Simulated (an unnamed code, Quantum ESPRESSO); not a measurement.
# HfTi in the Bh ordering: electron–phonon coupling with Quantum ESPRESSO

Aim: mode couplings and λ of HfTi in the Bh ordering by double-delta sums in Quantum ESPRESSO. The first relaxation steps of the session are not shown, so no cell shown is the starting entry, unless a step says so.

Main program and level: the unnamed code and Quantum ESPRESSO 7.5; DFT PBEsol, scalar-relativistic, plane waves, PAW, in the first sound run; inputs show where later runs differ.

This is a report of a sequence of runs, with most program output left out.

The structure was built from a prototype and need not be the compound's stable phase.

### Step 1. The cell after earlier relaxation steps

The structure is hexagonal, space group P-6m2 (No. 187). The conventional cell has a = 3.055 Å, b = 3.055 Å, c = 4.774 Å, α = 90.00°, β = 90.00°, γ = 120.00°. Nearest to Hf lie 6 Ti at 2.97 Å and 6 Hf at 3.06 Å. Nearest to Ti lie 6 Hf at 2.97 Å and 6 Ti at 3.06 Å. Farther neighbours are not listed.

### Step 2. Relaxing tightly for phonons

Phonons are second derivatives about the minimum, so the remaining forces must be small: the thresholds are tightened. Earlier relaxation steps are not shown.

input.yaml reads:

```yaml
crystal:
  lattice:
    - [3.0553633962, 0.0, 0.0]
    - [-1.5276816981, 2.6460223189, 0.0]
    - [0.0, 0.0, 4.7739071791]
  atoms:
    - { symbol: Hf, position: [0.3333333333, 0.6666666667, 0.25] }
    - { symbol: Ti, position: [0.6666666667, 0.3333333333, 0.75] }
kpoints:
  mp_grid: { grid: [12, 12, 6] }
hamiltonian:
  xc: pbesol
scf:
  occupations: { method: methfessel_paxton, width: 0.2 }
output:
  forces: true
  stress: true
  eigenvalues: true
relax:
  adjacent_minimum: "off"
  f_tol: 0.001
  max_steps: 60
  cell: { stress_tol: 0.01 }
```

Command:

```console
$ dft run input.yaml --threads 4 --pin off --max-ram 8192MiB --backend cpu --events-out ev --progress --plain --runs-dir out
```

It took 7.4 s on 4 threads of Arm Neoverse V2, shared host; peak memory 0.43 GiB; 27 s of CPU time.

Little changed from the start: no atom moved by 0.005 Å and no cell edge by 0.1 %.

This step gave:

| Item | Value |
| --- | --- |
| pressure | -0.001634 GPa |
| volume per atom | 19.29 Å³ |
| metallic on mesh | yes |
| gap on the k-mesh | 0 eV |

The largest force is now zero by symmetry and the largest stress component 0.0051 GPa.

### Step 3. Second program, ground state

ph.x needs a tightly converged ground state on the same k mesh; the cell is that of the step before.

This step: DFT PBEsol, scalar-relativistic, plane waves, GBRV ultrasoft pseudopotentials (Quantum ESPRESSO 7.5).

pw.in reads:

```
&control
   calculation = 'scf'
   prefix = 'x'
   outdir = './tmp'
   pseudo_dir = './pseudo'
   tprnfor = .true.
   tstress = .true.
/
&system
   ibrav = 4
   celldm(1) = 5.77355086
   celldm(3) = 1.56227372
   nat = 2
   ntyp = 2
   ecutwfc = 45.0
   ecutrho = 360.0
   occupations = 'smearing'
   smearing = 'mv'
   degauss = 0.01469973
   nbnd = 22
/
&electrons
   conv_thr = 1.0d-11
   mixing_beta = 0.5
/
ATOMIC_SPECIES
 Hf    178.4900  Hf.upf
 Ti     47.8670  Ti.upf
ATOMIC_POSITIONS crystal
 Hf     0.333333333   0.666666667   0.250000000
 Ti     0.666666667   0.333333333   0.750000000
K_POINTS automatic
 8 8 4 0 0 0
```

Command:

```console
$ OMP_NUM_THREADS=1 mpirun -n 4 pw.x -nk 4 -in pw.in > pw.x.log
```

Numbers from this step:

* pressure: -0.132 GPa

With these potentials, mesh and smearing the cell is at -0.13 GPa.

### Step 4. Second program, linear response: cold smearing of 0.2 eV

ph.x gives each mode's frequency and linewidth; λ of a mode follows from Gaussian double-delta sums over the k mesh, here at four widths.

ph.in reads:

```
phonons and couplings
&inputph
   prefix = 'x'
   outdir = './tmp'
   tr2_ph = 1.0d-15
   fildyn = 'x.dyn'
   fildvscf = 'dvscf'
   ldisp = .true.
   nq1 = 2
   nq2 = 2
   nq3 = 2
   electron_phonon = 'simple'
   el_ph_ngauss = 0
   el_ph_sigma = 0.00734986
   el_ph_nsigma = 4
   alpha_mix(1) = 0.5
   amass(1) = 178.49
   amass(2) = 47.867
/
```

Command:

```console
$ OMP_NUM_THREADS=1 mpirun -n 4 ph.x -nk 4 -in ph.in > ph.x.log
```

Hardware: 4 MPI ranks.

Numbers from this step:

- highest frequency, solved or plainly interpolated: 259.7 cm⁻¹
- omega log against width: 14.92, 14.1, 14.05, 14.42 meV, at widths 0.1 to 0.4 eV

As ph.x prints them, no sum rule imposed; at the zone centre the sum is no linewidth. Double-delta sums:

```
q1    q2    q3  star  mode  omega (meV)  lambda_q, sigma 0.1 eV  lambda_q, sigma 0.2 eV  lambda_q, sigma 0.3 eV  lambda_q, sigma 0.4 eV  half width at sigma 0.2 (meV)
 0     0     0     1     1       -1.818                       0                       0                       0                       0                        4.14e-5
 0     0     0     1     2       -1.748                       0                       0                       0                       0                              0
 0     0     0     1     3       -1.748                       0                       0                       0                       0                              0
 0     0     0     1     4        13.23                   1.096                    0.49                  0.2993                  0.2287                         0.2187
 0     0     0     1     5        13.23                   1.096                    0.49                  0.2993                  0.2287                         0.2187
 0     0     0     1     6        22.43                  0.0221                  0.1968                  0.2624                  0.2205                         0.2523
 0     0  -0.5     1     1        5.793                    0.18                  0.1711                  0.1741                   0.162                        0.01464
 0     0  -0.5     1     2        5.793                    0.18                  0.1711                  0.1741                   0.162                        0.01464
 0     0  -0.5     1     3        11.88                  0.4114                  0.2641                  0.1783                  0.1432                        0.09495
 0     0  -0.5     1     4        11.88                  0.4114                  0.2641                  0.1783                  0.1432                        0.09495
 0     0  -0.5     1     5         13.1                  0.0205                  0.0552                  0.0739                  0.0799                        0.02415
 0     0  -0.5     1     6        26.49                  0.0247                  0.0551                  0.0756                  0.0825                        0.09855
 0  -0.5     0     3     1        9.379                  0.2796                  0.1988                  0.1953                  0.1993                        0.04454
 0  -0.5     0     3     2        9.516                  0.0097                  0.0831                  0.1221                  0.1607                        0.01919
 0  -0.5     0     3     3        19.51                   0.044                  0.0485                  0.0518                  0.0611                        0.04711
 0  -0.5     0     3     4        22.29                  0.1206                  0.0514                  0.0488                  0.0568                        0.06501
 0  -0.5     0     3     5        25.91                  0.0062                  0.0443                  0.0613                  0.0812                        0.07577
 0  -0.5     0     3     6        26.23                  0.2825                  0.1213                  0.1025                  0.1154                         0.2126
 0  -0.5  -0.5     3     1        11.42                  0.0657                  0.0563                  0.0786                  0.1102                        0.01873
 0  -0.5  -0.5     3     2        13.08                   0.095                  0.1167                  0.0963                  0.0889                        0.05083
 0  -0.5  -0.5     3     3         17.3                  0.0277                  0.0526                   0.061                  0.0729                        0.04007
 0  -0.5  -0.5     3     4        20.35                  0.0147                  0.0382                  0.0529                  0.0657                        0.04024
 0  -0.5  -0.5     3     5        26.52                  0.1592                   0.103                  0.0899                  0.1018                         0.1847
 0  -0.5  -0.5     3     6         32.2                  0.0175                  0.0296                  0.0339                  0.0393                        0.07808
```

Mean over the q mesh without its centre; few wavevectors enter, so none of the widths can be taken as converged. The coupling constant λ, lambda by Gaussian width:

```
Gaussian width (eV)  coupling constant λ, lambda
              0.100                        0.656
              0.200                        0.545
              0.300                        0.548
              0.400                        0.605
```

λ runs from 0.656 at 0.1 eV to 0.605 at 0.4 eV.

(Part 1 of 3 ends here.)

[Logs are printed without paths, hosts, clocks, repeated set-up lines and the standing remarks that a program may print on its own settings, such as how far it seeks lower states.]

[Hosts, paths, dates, database ids (printed as entryN), source tags and the programs' standing remarks are cut or masked in the printed files.]
